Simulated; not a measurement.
# Simulated STM of Ir(110)-(3x1)-Mn surface alloy, part 2 of 3

Aim: Tersoff-Hamann images and vacuum spectra of Ir(110)-(3x1)-Mn surface alloy.

Plane-wave DFT, PBE, built-in PAW (the session's first sound run).

So far, work function, upper face (eV): step 2 (relaxing the slab) 4.61.

**3. Band densities for the images**

This step: plane-wave DFT, PBE, built-in PAW; Tersoff-Hamann images.

In the Tersoff-Hamann model the current follows the density of the states between the Fermi level and the bias, at the tip's place. That density is a faint tail, so the mesh is dense, empty bands are added and converged tightly, and narrow windows give the spectrum.

File input.yaml:

```yaml
crystal:
  lattice:
    - [3.84, 0.0, 0.0]
    - [0.0, 8.1458701193, 0.0]
    - [0.0, 0.0, 22.7305800795]
  atoms:
    - { symbol: Ir, position: [0.0, 1.7e-09, 0.3739455821] }
    - { symbol: Ir, position: [0.0, 0.3333333317, 0.3739455821] }
    - { symbol: Ir, position: [0.0, 0.6666666667, 0.3739455821] }
    - { symbol: Ir, position: [0.5, 0.1666666667, 0.4336732712] }
    - { symbol: Ir, position: [0.5, 0.5000000017, 0.4336732712] }
    - { symbol: Ir, position: [0.5, 0.8333333317, 0.4336732712] }
    - { symbol: Ir, position: [0.0, -9.85296e-05, 0.4905580142] }
    - { symbol: Ir, position: [0.0, 0.3334318629, 0.4905580142] }
    - { symbol: Ir, position: [0.0, 0.6666666667, 0.4925398982] }
    - { symbol: Ir, position: [0.5, 0.1666666667, 0.5581610855] }
    - { symbol: Ir, position: [0.5, 0.5029051969, 0.5573484078] }
    - { symbol: Ir, position: [0.5, 0.8304281364, 0.5573484078] }
    - { symbol: Ir, position: [0.0, 0.0014622388, 0.6069858675] }
    - { symbol: Ir, position: [0.0, 0.3318710945, 0.6069858675] }
    - { symbol: Mn, position: [0.0, 0.6666666667, 0.6068531847], spin: 3.5 }
magnetization:
  spin_polarized: true
kpoints:
  mp_grid: { grid: [16, 8, 1] }
hamiltonian:
  xc: pbe
scf:
  occupations: { method: fermi_dirac, width: 0.05 }
  convergence: { dr2_threshold: 1.0e-09 }
  n_extra_bands: 30
efield:
  axis: 3
  dipole_correction: true
  ramp_position: 0.97
  ramp_width: 0.06
output:
  band_densities:
    - { e_range: [-0.1, 0] }
    - { e_range: [-0.5, 0] }
    - { e_range: [-1.0, 0] }
    - { e_range: [0, 0.1] }
    - { e_range: [0, 0.5] }
    - { e_range: [0, 1.0] }
    - { e_range: [-2.0, -1.8] }
    - { e_range: [-1.8, -1.6] }
    - { e_range: [-1.6, -1.4] }
    - { e_range: [-1.4, -1.2] }
    - { e_range: [-1.2, -1.0] }
    - { e_range: [-1.0, -0.8] }
    - { e_range: [-0.8, -0.6] }
    - { e_range: [-0.6, -0.4] }
    - { e_range: [-0.4, -0.2] }
    - { e_range: [-0.2, 0.0] }
    - { e_range: [0.0, 0.2] }
    - { e_range: [0.2, 0.4] }
    - { e_range: [0.4, 0.6] }
    - { e_range: [0.6, 0.8] }
    - { e_range: [0.8, 1.0] }
    - { e_range: [1.0, 1.2] }
    - { e_range: [1.2, 1.4] }
    - { e_range: [1.4, 1.6] }
    - { e_range: [1.6, 1.8] }
    - { e_range: [1.8, 2.0] }
  band_residual_tolerance: 0.0001
  dos: { projected: true, e_range: [-5, 4] }
  write_potential: true
  write_density: true
  volumetric_format: npy
```

Command:

```console
> dft run input.yaml --threads 4 --pin off --max-ram 12288MiB --backend cpu --events-out ev --progress --plain --runs-dir out
```

Numbers of over 12 decimals in the logs are rounded to 6 here.

Log:

```text
[...]
Crystal: 15 atoms, lattice volume = 711.016 Å³
Basis set: ecut = 420 eV, 13933 PW (Γ)
Bands: 157, of which v1, the nominal top of the filled ones, is band 127 counted from 1 (126 counted from 0)
Symmetry: 4 space group operations
k-points: 45 of 128
[...]
Starting moments: Σ|m| = 3.5 μB on 1 of 15 sites
[...]
SCF iter   1: F=—  HF=-170985.251909 eV  |F-HF|=—  |Δ(HF+E_count)|=         —  Δρ=1.51e-2 (↑1.47e-2 ↓1.51e-2)  dr2=1.47e1  dr2_m=8.83e-2  M=2.832 μB ∫|m|=4.132 μB  β_m=1.00  ethr=3.10e-3  p=-0.000 e·Å  D=-2.66e-6 V/Å  ΔV_dip=0.00 eV  dr2_dipole=2.66e-1  V_vac-E_F(+/−)=6.60/6.60 eV  ⟨swp⟩=7.8  Hψ=61649  notcnv=0  defer=337
[...]
SCF iter  18: F=-170982.658803 eV  HF=-170982.658803 eV  |F-HF|=8.73e-11  |Δ(HF+E_count)|=  3.78e-10  Δρ=9.70e-8 (↑9.70e-8 ↓9.69e-8)  dr2=1.82e-10  dr2_m=3.61e-11  M=1.938 μB ∫|m|=5.432 μB  ethr=1.00e-12  p=0.044 e·Å  D=1.12e-2 V/Å  ΔV_dip=-0.26 eV  dr2_dipole=9.74e-13  V_vac-E_F(+/−)=4.59/4.84 eV  ⟨swp⟩=16.3  Hψ=59769  notcnv=0
SCF 1 converged in 18 iterations: F = -170982.658803 eV  dr2 = 1.82e-10
[...]
NSCF: frozen V_eff on 33 k-points
efield: sawtooth ramp at fractional position 0.9700 (kept from the solve that this one continues, or follows in the run), width 0.0600; the density the first Hamiltonian is built on has a dipole p = 0.044 e·Å; the dipole correction subtracts the counter field D = 1.12e-2 V/Å, which shifts the + side's vacuum level by -0.26 eV against the − side's; the planar-averaged density in the ramp window peaks in size at 4.1e-6 e/Å³
SCF converged after 18 iterations
Magnetization: 1.9378 μB (127.4689 up, 125.5311 down)
Absolute magnetization: 5.4413 μB (∫|ρ↑−ρ↓|, with the PAW one-centre terms)
[...]
Per-site moments (μB) at R_I (Å): [(-0.013959, 1.093401), (-0.013959, 1.093401), (-0.306763, 1.111984), (0.071456, 1.107137), (-0.055968, 1.106802), (-0.055968, 1.106802), (-0.015166, 1.091683), (-0.015166, 1.091683), (-0.122757, 1.071843), (-0.137329, 1.070045), (-0.138650, 1.070288), (-0.138650, 1.070288), (-0.208425, 1.070045), (-0.208425, 1.070045), (3.276165, 1.070288)]
Free energy (F): -170982.658803 eV
[...]
Internal energy: -170982.478889 eV  (E = F + TS)
E sigma→0 (E₀):  -170982.568846 eV
Entropy (-TS):   -0.179913 eV (-11.994 meV/atom)
Fermi energy:    4.136530 eV
Dipole field:    D = 0.011234 V/Å  (p = 0.044144 e·Å, saw-weighted, corrected)
Work function:   Φ+ = 4.5894 eV   Φ− = 4.8448 eV
[...]
--- Band table (eV; the first three rows and the last of 90) ---
  k-point 0 ↑: bands = [... 123 lower, 3.8747, 3.9254, 4.0671, 4.2452, 4.2561, 4.2921, 4.3100, 4.4952, ... 26 higher]
  k-point 1 ↑: bands = [... 123 lower, 3.7872, 4.0445, 4.1262, 4.1646, 4.1794, 4.2934, 4.3096, 4.3169, ... 26 higher]
  k-point 2 ↑: bands = [... 123 lower, 3.8451, 4.0149, 4.0471, 4.1172, 4.2137, 4.2880, 4.3275, 4.3910, ... 26 higher]
  k-point 44 ↓: bands = [... 123 lower, 3.7942, 3.9180, 4.1408, 4.1799, 4.4122, 4.4124, 4.5105, 4.8191, ... 26 higher]
--- Band densities, each state counted as filled ---
  window                                       electrons  max residual (eV)  cut levels
  e_range: [-0.1, 0]                 1.218750 + 1.195312             3.5e-6           0
  e_range: [-0.5, 0]                 4.703125 + 5.000000             3.5e-6           0
  e_range: [-1, 0]                   9.710938 + 9.453125             3.5e-6           0
  e_range: [0, 0.1]                  1.015625 + 1.070312             3.0e-6           0
  e_range: [0, 0.5]                  5.523438 + 4.843750             3.2e-5           0
  e_range: [0, 1]                   10.656250 + 9.085938             3.4e-5           0
  e_range: [-2, -1.8]                2.390625 + 1.632812             1.6e-6           0
  e_range: [-1.8, -1.6]              1.789062 + 1.718750             1.2e-6           0
  e_range: [-1.6, -1.4]              1.898438 + 2.054688             1.4e-6           0
  e_range: [-1.4, -1.2]              2.359375 + 2.335938             1.4e-6           0
  e_range: [-1.2, -1]                2.054688 + 2.281250             1.9e-6           0
  e_range: [-1, -0.8]                1.992188 + 1.843750             2.0e-6           0
  e_range: [-0.8, -0.6]              1.937500 + 1.898438             1.8e-6           0
  e_range: [-0.6, -0.4]              1.929688 + 1.554688             1.4e-6           0
  e_range: [-0.4, -0.2]              1.570312 + 1.992188             2.2e-6           0
  e_range: [-0.2, 0]                 2.281250 + 2.164062             3.5e-6           0
  e_range: [0, 0.2]                  2.320312 + 2.031250             8.8e-6           0
  e_range: [0.2, 0.4]                2.000000 + 1.914062             7.5e-6           0
  e_range: [0.4, 0.6]                2.250000 + 1.726562             3.2e-5           0
  e_range: [0.6, 0.8]                2.335938 + 1.609375             3.4e-5           0
  e_range: [0.8, 1]                  1.750000 + 1.804688             2.7e-5           0
  e_range: [1, 1.2]                  1.789062 + 1.132812             2.9e-5           0
  e_range: [1.2, 1.4]                0.585938 + 1.000000             2.6e-5           0
  e_range: [1.4, 1.6]                0.906250 + 1.765625             1.5e-5           0
  e_range: [1.6, 1.8]                0.398438 + 2.031250             9.3e-6           0
  e_range: [1.8, 2]                  0.406250 + 1.210938             9.5e-6           0
```

It took 14 min on 4 threads of Intel Xeon Platinum 8375C at 2.90GHz (Ice Lake), shared host; peak memory 9.5 GiB.

In the SCF lines HF is the Harris–Foulkes energy and dr2 the Hartree energy of the density residual, in eV; the loop may stop once dr2 is under the threshold and the program's other checks hold. Hψ counts applications of the Hamiltonian.

Numbers from this step:

```yaml
energy_at_zero_smearing: -170982.5688 eV
total_moment: 1.938 μB
work_function_upper_face: 4.589 eV
work_function_lower_face: 4.845 eV
dipole_along_the_normal: 0.04414 e·Å
decay_constant_at_minus_0p1_v: 1.144 Å⁻¹
decay_constant_at_minus_0p5_v: 1.184 Å⁻¹
decay_constant_at_minus_1_v: 1.207 Å⁻¹
decay_constant_at_plus_0p1_v: 1.115 Å⁻¹
decay_constant_at_plus_0p5_v: 1.092 Å⁻¹
decay_constant_at_plus_1_v: 1.097 Å⁻¹
step_between_the_vacuum_levels: -0.2554 eV
```

Tip height over the top atom over a1 and a2. Constant current at the density 4.079e-04 e/Å^3, sample bias +0.5 V, tip polarisation 0.4 along the up spin.

Values in Å, 12 rows by 16 columns, each cell a mean:
```
3.21 3.20 3.17 3.11 3.05 2.97 2.89 2.83 2.81 2.85 2.92 3.00 3.08 3.14 3.18 3.20
3.11 3.10 3.07 3.01 2.94 2.86 2.76 2.70 2.68 2.72 2.80 2.89 2.97 3.04 3.08 3.11
3.00 2.99 2.95 2.89 2.81 2.72 2.62 2.54 2.52 2.57 2.66 2.76 2.85 2.92 2.97 3.00
2.97 2.95 2.92 2.85 2.77 2.68 2.57 2.49 2.47 2.52 2.61 2.71 2.81 2.88 2.93 2.96
2.98 2.96 2.92 2.86 2.78 2.69 2.58 2.50 2.48 2.53 2.62 2.72 2.82 2.89 2.94 2.97
3.04 3.02 2.99 2.93 2.85 2.77 2.67 2.59 2.57 2.62 2.71 2.80 2.89 2.96 3.01 3.03
3.16 3.15 3.11 3.06 2.99 2.91 2.82 2.76 2.74 2.78 2.86 2.94 3.02 3.09 3.13 3.15
3.23 3.22 3.19 3.14 3.07 3.00 2.92 2.86 2.84 2.88 2.95 3.03 3.10 3.16 3.20 3.23
3.24 3.22 3.19 3.14 3.07 3.00 2.91 2.85 2.84 2.87 2.95 3.03 3.10 3.16 3.21 3.23
3.21 3.19 3.16 3.11 3.04 2.96 2.87 2.81 2.79 2.83 2.91 2.99 3.07 3.13 3.18 3.20
3.22 3.20 3.17 3.12 3.05 2.97 2.89 2.82 2.81 2.84 2.92 3.00 3.08 3.14 3.19 3.21
3.24 3.23 3.20 3.15 3.08 3.01 2.92 2.87 2.85 2.89 2.96 3.04 3.11 3.17 3.21 3.24
```
Columns: a1 from 0 to 0.963; rows upwards: a2 from 0 to 0.967.

Tip height over the top atom over a1 and a2. Constant current at the density 2.608e-05 e/Å^3, sample bias +1 V.

Ten even steps from '_' (4.23 Å) to '@' (4.64 Å), each cell a mean:
```
@@@@@@@@@@%%%%####******++++++++******####%%%%@@@@@@@@
@@@@%%%%%%%%####****++++++++++++++++****####%%%%%%%%@@
%%%%%%######****++++================++++****######%%%%
**********++++++====----::::::::----====++++++********
++++++++++====----::::::........::::::----====++++++++
==========----::::....____________....::::----========
====--------::::....________________....::::--------==
====--------::::....________________....::::--------==
==========----::::......________......::::----========
++++++++++====----::::::........::::::----====++++++++
**********++++++====----::::::::----====++++++********
%%%%%%######****++++++============++++++****######%%%%
@@@@@@%%%%%%####****++++++++++++++++****####%%%%%%@@@@
@@@@@@@@@@%%%%####******++++++++******####%%%%@@@@@@@@
@@@@@@@@@@@@%%%%####****************####%%%%@@@@@@@@@@
@@@@@@@@@@%%%%%%####****************####%%%%%%@@@@@@@@
@@@@@@@@@@%%%%######****++++++++****######%%%%@@@@@@@@
@@@@@@@@%%%%%%####******++++++++******####%%%%%%@@@@@@
@@@@@@@@%%%%%%####******++++++++******####%%%%%%@@@@@@
@@@@@@@@@@%%%%######******++++******######%%%%@@@@@@@@
@@@@@@@@@@%%%%%%####****************####%%%%%%@@@@@@@@
@@@@@@@@@@@@%%%%####****************####%%%%@@@@@@@@@@
```
Columns: a1 from 0 to 0.963; rows upwards: a2 from 0 to 0.967.

Tip height over the top atom over a1 and a2. Constant current at the density 1.507e-04 e/Å^3, sample bias -0.5 V, tip polarisation 0.4 along the up spin.

Ten even steps from '_' (2.61 Å) to '@' (3.17 Å), each cell a mean:
```
@@@@@@@@@@%%%%####**++++========++++**####%%%%@@@@@@@@
@@@@@@@@%%%%####**++++====----====++++**####%%%%@@@@@@
@@@@%%%%%%####**++++==----::::----==++++**####%%%%%%@@
%%%%%%%%####**++++==--::........::--==++++**####%%%%%%
%%%%%%%%####**++==--::....____....::--==++**####%%%%%%
%%%%%%%%####**++==--::..________..::--==++**####%%%%%%
%%%%%%%%####**++==--::..________..::--==++**####%%%%%%
%%%%%%%%####**++==--::..________..::--==++**####%%%%%%
%%%%%%%%####**++==--::..________..::--==++**####%%%%%%
%%%%%%%%####**++==--::....____....::--==++**####%%%%%%
%%%%%%%%####**++++==--::........::--==++++**####%%%%%%
@@@@%%%%%%####**++++==----::::----==++++**####%%%%%%@@
@@@@@@@@%%%%####**++++====----====++++**####%%%%@@@@@@
@@@@@@@@@@%%%%####**++++========++++**####%%%%@@@@@@@@
@@@@@@@@@@%%%%####**++++========++++**####%%%%@@@@@@@@
@@@@@@@@@@%%%%##****++============++****##%%%%@@@@@@@@
@@@@@@@@%%%%####**++====--------====++**####%%%%@@@@@@
@@@@@@%%%%%%##**++++==--::::::::--==++++**##%%%%%%@@@@
@@@@@@%%%%%%##**++++==--::::::::--==++++**##%%%%%%@@@@
@@@@@@@@%%%%####**++====--------====++**####%%%%@@@@@@
@@@@@@@@@@%%%%####**++============++**####%%%%@@@@@@@@
@@@@@@@@@@%%%%####****++========++****####%%%%@@@@@@@@
```
Columns: a1 from 0 to 0.963; rows upwards: a2 from 0 to 0.967.

Tip height over the top atom over a1 and a2. Constant current at the density 7.139e-06 e/Å^3, sample bias -1 V.

Values in Å, 12 rows by 16 columns, each cell a mean:
```
4.59 4.58 4.57 4.55 4.53 4.50 4.48 4.47 4.47 4.47 4.49 4.51 4.54 4.56 4.57 4.58
4.55 4.55 4.54 4.51 4.49 4.47 4.44 4.43 4.43 4.43 4.45 4.48 4.50 4.52 4.54 4.55
4.51 4.51 4.49 4.47 4.44 4.41 4.39 4.37 4.37 4.37 4.40 4.42 4.45 4.48 4.50 4.51
4.49 4.49 4.47 4.44 4.41 4.38 4.35 4.33 4.33 4.34 4.37 4.40 4.43 4.46 4.48 4.49
4.50 4.49 4.48 4.45 4.42 4.39 4.36 4.34 4.34 4.35 4.37 4.40 4.43 4.46 4.48 4.50
4.53 4.52 4.51 4.49 4.46 4.43 4.41 4.39 4.39 4.40 4.42 4.44 4.47 4.50 4.51 4.53
4.57 4.56 4.55 4.53 4.51 4.49 4.46 4.45 4.45 4.45 4.47 4.49 4.52 4.54 4.56 4.57
4.59 4.59 4.58 4.56 4.53 4.51 4.49 4.48 4.47 4.48 4.50 4.52 4.54 4.57 4.58 4.59
4.59 4.59 4.58 4.55 4.53 4.50 4.48 4.46 4.46 4.47 4.49 4.51 4.54 4.56 4.58 4.59
4.59 4.58 4.57 4.54 4.52 4.49 4.46 4.44 4.44 4.45 4.47 4.50 4.53 4.55 4.57 4.58
4.59 4.58 4.57 4.55 4.52 4.49 4.47 4.45 4.45 4.46 4.48 4.50 4.53 4.56 4.58 4.59
4.60 4.59 4.58 4.56 4.53 4.51 4.49 4.47 4.47 4.48 4.50 4.52 4.54 4.57 4.58 4.59
```
Columns: a1 from 0 to 0.963; rows upwards: a2 from 0 to 0.967.

Density over a1 and a2. Constant height 4.5 Å over the top atom, sample bias -1 V.

Values in units of 1e-6 e/Å³, 12 rows by 16 columns, each cell a mean:
```
8.9 8.7 8.5 8.1 7.6 7.2 6.9 6.6 6.6 6.7 7.0 7.4 7.8 8.3 8.6 8.8
8.2 8.0 7.8 7.4 7.0 6.6 6.3 6.1 6.0 6.1 6.4 6.7 7.2 7.6 7.9 8.1
7.4 7.3 7.0 6.6 6.2 5.8 5.5 5.3 5.2 5.3 5.6 6.0 6.4 6.8 7.1 7.3
7.0 6.9 6.6 6.2 5.8 5.4 5.1 4.9 4.8 5.0 5.2 5.6 6.0 6.4 6.8 7.0
7.1 7.0 6.7 6.3 5.9 5.5 5.2 5.0 5.0 5.1 5.3 5.7 6.1 6.5 6.9 7.1
7.7 7.5 7.3 6.9 6.5 6.1 5.8 5.6 5.5 5.6 5.9 6.2 6.7 7.1 7.4 7.6
8.5 8.4 8.1 7.7 7.3 6.9 6.5 6.3 6.3 6.4 6.7 7.0 7.5 7.9 8.2 8.4
9.0 8.9 8.6 8.2 7.8 7.3 7.0 6.7 6.7 6.8 7.1 7.5 7.9 8.4 8.7 9.0
9.0 8.9 8.6 8.2 7.7 7.2 6.8 6.6 6.5 6.6 7.0 7.4 7.9 8.4 8.7 9.0
8.9 8.7 8.4 7.9 7.4 6.9 6.5 6.3 6.2 6.3 6.7 7.1 7.6 8.1 8.5 8.8
8.9 8.8 8.5 8.0 7.5 7.0 6.6 6.4 6.3 6.4 6.8 7.2 7.7 8.2 8.6 8.9
9.1 9.0 8.7 8.2 7.8 7.3 6.9 6.7 6.6 6.8 7.1 7.5 8.0 8.4 8.8 9.0
```
Columns: a1 from 0 to 0.963; rows upwards: a2 from 0 to 0.967.

Local density of states 4 A over the top atom against energy, zero at the Fermi level; values in e/(Å³ eV):

```csv
energy (eV),mean over the cell,over Mn (atom 15),over Ir (atom 13)
-1.90,8.9e-6,1.2e-5,9.6e-6
-1.70,8.0e-6,8.9e-6,1.1e-5
-1.50,1.4e-5,1.4e-5,1.7e-5
-1.30,2.4e-5,2.5e-5,2.7e-5
-1.10,2.1e-5,2.0e-5,2.6e-5
-0.90,2.2e-5,2.1e-5,3.0e-5
-0.70,2.3e-5,2.1e-5,3.3e-5
-0.50,1.7e-5,2.1e-5,2.2e-5
-0.30,2.2e-5,2.3e-5,3.0e-5
-0.10,3.5e-5,3.4e-5,4.6e-5
-0.05,4.5e-5,4.2e-5,5.9e-5
0.05,4.9e-5,4.3e-5,6.2e-5
0.10,1.0e-4,8.5e-5,1.3e-4
0.30,9.4e-5,7.6e-5,1.5e-4
0.50,9.5e-5,6.5e-5,1.6e-4
0.70,6.1e-5,4.7e-5,9.5e-5
0.90,4.2e-5,4.1e-5,6.1e-5
1.10,2.6e-5,2.7e-5,3.4e-5
1.30,3.1e-5,4.0e-5,3.6e-5
1.50,7.2e-5,1.5e-4,5.5e-5
1.70,8.1e-5,1.8e-4,5.3e-5
1.90,5.6e-5,1.0e-4,5.2e-5
```

Table of spin polarisation of the vacuum states at 4 A by energy, zero at the Fermi level:

```csv
energy (eV),mean over the cell,over Mn (atom 15),over Ir (atom 13)
-1.90,0.373,0.786,0.137
-1.70,-0.281,-0.0733,-0.393
-1.50,-0.230,0.404,-0.517
-1.30,0.347,0.682,0.232
-1.10,0.0126,0.170,-0.0192
-0.90,0.0212,0.273,-0.0989
-0.70,0.188,0.541,0.133
-0.50,0.335,0.820,0.262
-0.30,0.115,0.638,0.0317
-0.10,0.406,0.574,0.417
-0.05,0.482,0.680,0.487
0.05,-0.167,0.170,-0.263
0.10,0.207,0.413,0.140
0.30,-0.420,-0.152,-0.475
0.50,0.00754,0.202,-0.00119
0.70,0.248,0.148,0.288
0.90,-0.0341,-0.225,0.0105
1.10,0.104,-0.00626,0.189
1.30,-0.489,-0.561,-0.484
1.50,-0.573,-0.732,-0.370
1.70,-0.716,-0.844,-0.501
1.90,-0.405,-0.467,-0.302
```

States from -0.5 to 0 eV. Planar mean of the window's density against height over the top atom:

```csv
height over the top atom (Å),planar mean of the window's density (e/Å³)
1.50,0.00451
1.75,0.00253
2.00,0.00140
2.25,7.8e-4
2.50,4.4e-4
2.75,2.5e-4
3.00,1.4e-4
3.25,7.7e-5
3.50,4.3e-5
3.75,2.4e-5
4.00,1.3e-5
4.25,7.2e-6
4.50,4.0e-6
4.75,2.2e-6
5.00,1.2e-6
5.25,6.6e-7
5.50,3.6e-7
5.75,2.0e-7
6.00,1.1e-7
6.25,6.1e-8
6.50,3.3e-8
6.75,1.9e-8
7.00,1.0e-8
```

(Part 2 of 3 ends here.)

[Logs are printed without paths, hosts, clocks, repeated set-up lines and the standing remarks that a program may print on its own settings, such as how far it seeks lower states.]

[Hosts, paths, dates, database ids (printed as entryN), source tags and the programs' standing remarks are cut or masked in the printed files.]
